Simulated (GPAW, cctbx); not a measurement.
## How far are the atoms of NbCd3 from free atoms?

Aim: compute the bonding part of the density of NbCd3, find which reflections carry it, and see how it biases an ordinary refinement.

The structure was built from the Cu3Au structure type, with a starting volume within about 10 % of a database entry's, and then relaxed; it need not be the stable form. All numbers below are calculated.

## 1. Relax the structure

The density hangs on the geometry, so cell and atoms are relaxed first, with the symmetry held. The cutoff is set higher than for the density because stress converges slowly with plane waves.

Settings: GPAW 26.7.0, PBE, 570 eV, 5×5×5 k-points, Fermi–Dirac width 0.1 eV, BFGS to 0.03 eV/Å.

```text
cell
1.0
     4.320798062    0.000000000    0.000000000
     0.000000000    4.320798062    0.000000000
     0.000000000    0.000000000    4.320798062
Nb Cd
1 3
Direct
0.000000000 0.000000000 0.000000000
0.000000000 0.500000000 0.500000000
0.500000000 0.000000000 0.500000000
0.500000000 0.500000000 0.000000000
```

```console
$ OMP_NUM_THREADS=1 mpirun -n 4 gpaw python run.py > gpaw.log
```

```text
BFGS:    0      -12.683111        0.176274
BFGS:    1      -12.684349        0.154713
BFGS:    2      -12.688043        0.002137
cell  4.2986 4.2986 4.2986  90.00 90.00 90.00
volume 79.430 A^3, largest force 0.000 eV/A, largest stress 0.02 GPa
```

After 2 steps the volume has changed by -1.5 % and the energy by -0.005 eV; the largest stress left is 0.02 GPa. It took 34 s on 4 cores of Arm Neoverse N1 (shared host), peak memory 0.74 GiB.

Relaxed structure: Pm-3m (no. 221), a = 4.2986 Å, b = 4.2986 Å, c = 4.2986 Å, α = 90.00°, β = 90.00°, γ = 90.00°.

```
atom  mult.  x    y    z
 Cd1      3  0  1/2  1/2
 Nb1      1  0    0    0
```

## 2. The all-electron density

X-rays see the whole electron density, so the PAW density is rebuilt with its core regions. Subtracting spherical free atoms from the same code cancels the cores and leaves the deformation density Δρ, the part due to bonding.

Settings: PBE, 450 eV, 6×6×6 k-points, Fermi–Dirac width 0.1 eV; primitive cell of 4 atoms.

```console
$ OMP_NUM_THREADS=1 mpirun -n 4 gpaw python run.py > gpaw.log
```

```text
|iter:   1|       0s |  -13.324621 | -0.26 |       |
|iter:   2|       2s |  -13.173855 | -2.32 | -1.22 |
|iter:   3|       4s |  -12.594488 | -1.44 | -1.26 |
...
|iter:   7|      11s |  -12.556336c| -5.01 | -3.10 |
|iter:   8|      12s |  -12.556337c| -6.50 | -4.10c|
|iter:   9|      14s |  -12.556338c| -7.49c| -4.50c|
```

```text
grid (48, 48, 48)  electrons 185.000  moved by bonding 1.020 e
deformation density beyond 0.5 A of the nuclei: max 0.037, min -0.179 e/A^3
atom        x       y       z   Voronoi charge  moment
Cd1    0.0000  0.5000  0.5000     -0.020       0.00
Cd2    0.5000  0.0000  0.5000     -0.020       0.00
Cd3    0.5000  0.5000  0.0000     -0.020       0.00
Nb4    0.0000  0.0000  0.0000      0.060       0.00
mean inner potential of superposed free atoms 22.542 V
total magnetic moment 0.000 muB
```

Deformation density in a plane through the shortest contact of the Cd atom at the origin, in 0.01 e/Å³ (clipped at ±99); x from -1.6 to 4.6 Å, y from 2.4 down to -2.4 Å:

```text
  3   2  -3  -5  -3  -6  -3   0   0  -3  -6  -3  -5  -3   2   3
  3   3   1  -1  -2  -2  -1  -1  -1  -1  -2  -2  -1   1   3   3
  3   3   3   2   1   0  -1  -1  -1  -1   0   1   2   3   3   3
  3   3   2   1   0  -1  -1  -1  -1  -1  -1   0   1   2   3   3
  3   2  -1  -6  -6  -5  -2  -1  -1  -2  -5  -6  -6  -1   2   3
  2   1  -6   2   .  -4  -4   0   0  -4  -4   .   2  -6   1   2
  1   0  -5   .   .   2  -5   1   1  -5   2   .   .  -5   0   1
  0  -1  -6  -5   .  -3  -4   2   2  -4  -3   .  -5  -6  -1   0
  0  -1  -3  -6  -6  -5   1   3   3   1  -5  -6  -6  -3  -1   0
 -1  -1  -1  -1   0   1   3   3   3   3   1   0  -1  -1  -1  -1
 -1  -1   0   0   1   2   3   3   3   3   2   1   0   0  -1  -1
 -1  -1  -1  -2  -2   0   2   3   3   2   0  -2  -2  -1  -1  -1
  0  -1  -4  -5  -3  -6  -1   2   2  -1  -6  -3  -5  -4  -1   0
```

Atoms in or within 0.15 Å of the plane: Cd (0.0, 0.0), Cd (3.0, 0.0) Å. Dots mark points within about 0.45 Å of a nucleus; large values next to them are atomic features.

Cd gains most (-0.02 e) and Nb loses most (+0.06 e), as electronegativity suggests. Along the shortest contact from the Cd atom at the map's origin, Cd–Cd at 3.04 Å, Δρ is +0.01 e/Å³ at the midpoint: little piles up between the atoms, as is usual in a metallic crystal, which this run finds. At the midpoints of other shortest contacts it is +0.03 (Cd–Nb, 3.04 Å) e/Å³. Point values carry grid noise of about 0.01 e/Å³. The run needed 9 iterations, 29 s.

## 3. From the density to structure factors

The Fourier components of Δρ, added to those of the free atoms, give the static X-ray structure factors; the Mott–Bethe relation turns them into the Fourier components V of the potential that fast electrons feel.

```text
static structure factors of the conventional cell: F in electrons, V (Mott-Bethe) in volts
   h  k  l      d  |F| table  |F| free   |F| DFT   change   |V| free  |V| DFT  change %
   0  1  0  4.2986     7.160     7.220     7.132   -0.088     0.235    0.141    -39.9
   0  1  1  3.0396     6.942     6.940     7.123    0.182     0.032    0.065    105.1
   1  1  1  2.4818   148.756   148.597   148.077   -0.521    12.939   13.124      1.4
   0  2  0  2.1493   141.736   141.533   141.088   -0.445    11.587   11.706      1.0
   0  2  1  1.9224     5.980     5.946     5.968    0.022     0.225    0.220     -2.1
   1  2  1  1.7549     5.701     5.659     5.637   -0.021     0.238    0.242      1.6
   0  2  2  1.5198   121.822   121.738   121.907    0.169     8.432    8.409     -0.3
   1  2  2  1.4329     4.986     4.922     4.855   -0.066     0.246    0.254      3.2
   0  3  0  1.4329     4.986     4.922     5.022    0.101     0.246    0.234     -4.8
   0  3  1  1.3593     4.775     4.712     4.735    0.023     0.244    0.242     -1.0
   1  3  1  1.2961   111.772   111.806   111.960    0.154     7.095    7.080     -0.2
   2  2  2  1.2409   109.007   109.071   109.309    0.239     6.747    6.726     -0.3
   0  3  2  1.1922     4.211     4.171     4.192    0.021     0.232    0.230     -0.8
   1  3  2  1.1488     4.045     4.018     4.007   -0.011     0.227    0.228      0.4
```

The largest X-ray change is -0.52 e on 111, 0.4 % of |F|. For electrons V goes as (Z − F)/g², so a change of F counts against Z − F, which is small at low angle and wherever the atoms' terms cancel: |V| of 010 moves by -39.9 % (0.23 to 0.14 V) against -1.2 % in |F|. The last three rows still change by up to 0.24 e, so the effect has not died out in this range. The tabulated Hartree–Fock atoms differ from the free DFT atoms by up to 0.20 e, so the choice of reference atom matters too.

## 4. How cheap can the run be?

Cutoff and k-mesh: one is changed at a time, to find what the result needs.

```csv
run,ΔF 111 (e),ΔF 020 (e),ΔF 222 (e),q(Cd) (e),moved (e),time
450 eV 6×6×6,-0.521,-0.445,+0.239,-0.020,1.020,29 s
250 eV 6×6×6,-0.540,-0.461,+0.300,-0.021,1.147,11 s
350 eV 6×6×6,-0.528,-0.452,+0.253,-0.020,1.041,14 s
750 eV 6×6×6,-0.519,-0.444,+0.238,-0.020,1.020,30 s
450 eV 2×2×2,-0.516,-0.449,+0.258,-0.017,1.028,12 s
450 eV 3×3×3,-0.512,-0.442,+0.241,-0.014,1.019,13 s
```

Within 0.01 e of the base on all three: 450 eV 3×3×3 and 750 eV 6×6×6. The largest error, 0.061 e, comes with 250 eV 6×6×6. The moved charge is off by up to 12 % among these runs. Times are from shared hosts.

## 5. Refining ordinary atoms against data with bonding

Routine crystallography fits spherical atoms. To see the bias, intensities are simulated from tabulated atoms plus the DFT change ΔF, so that bonding alone can misfit (3742 reflections of the full sphere, merged to the counts below, to 0.45 Å, 0.5 % proportional noise plus counting noise, assumed isotropic U as listed, Δρ smeared by the mean U) and refined with cctbx over different ranges.

| range | data | R1 | GooF | U Cd1 (true 0.0082) | U Nb1 (true 0.0087) | largest shift (Å) | Δρ max, min (e/Å³) |
| --- | --- | --- | --- | --- | --- | --- | --- |
| all data | 128 | 0.0031 | 1.06 | 0.0082 | 0.0087 | 0.0000 | 0.20, -0.33 |
| low resolution, d > 0.84 | 28 | 0.0026 | 1.28 | 0.0081 | 0.0087 | 0.0000 | 0.09, -0.12 |
| high order, d < 0.75 | 94 | 0.0034 | 0.96 | 0.0082 | 0.0087 | 0.0000 | 0.17, -0.19 |
| occupancies free, d > 0.7 | 42 | 0.0027 | 1.25 | 0.0082 | 0.0086 | 0.0000 | 0.13, -0.21 |

With all data GooF is 1.06, so at this noise the bonding hardly shows; the top residual peak, near noise level, lies 1.81 Å from Nb and 1.88 Å from Cd. No U is off by more than 3 s.u. at low resolution. Symmetry fixes every coordinate, so the shifts are zero by construction. With Cd1 held at 1 and the scale free, the other occupancies refine to Nb1 0.999(0.001), within three s.u. of full.

## 6. Answer

Bonding moves 1.02 e in the primitive cell of NbCd3 and changes the structure factors of the conventional cell in the table above by at most 0.52 e (111, 0.4 %), and among reflections above 2 % of the strongest by up to 2.6 % (011). The shortest bond, Cd–Cd, has Δρ = +0.01 e/Å³ at its midpoint, with no localised bond charge. Within 0.01 e of the base on all three: 450 eV 3×3×3 and 750 eV 6×6×6. The largest error, 0.061 e, comes with 250 eV 6×6×6. The moved charge is off by up to 12 % among these runs. With all data GooF is 1.06, so at this noise the bonding hardly shows. Limits: static density, frozen cores, no spin–orbit coupling.

[Outputs are excerpts: Python notices, other lines and further rows are left out; steps that failed or that the build refused (PBEsol, TPSS) are not shown.]

[Logs are printed without paths, hosts, clocks, repeated set-up lines and the standing remarks that a program may print on its own settings, such as how far it seeks lower states.]
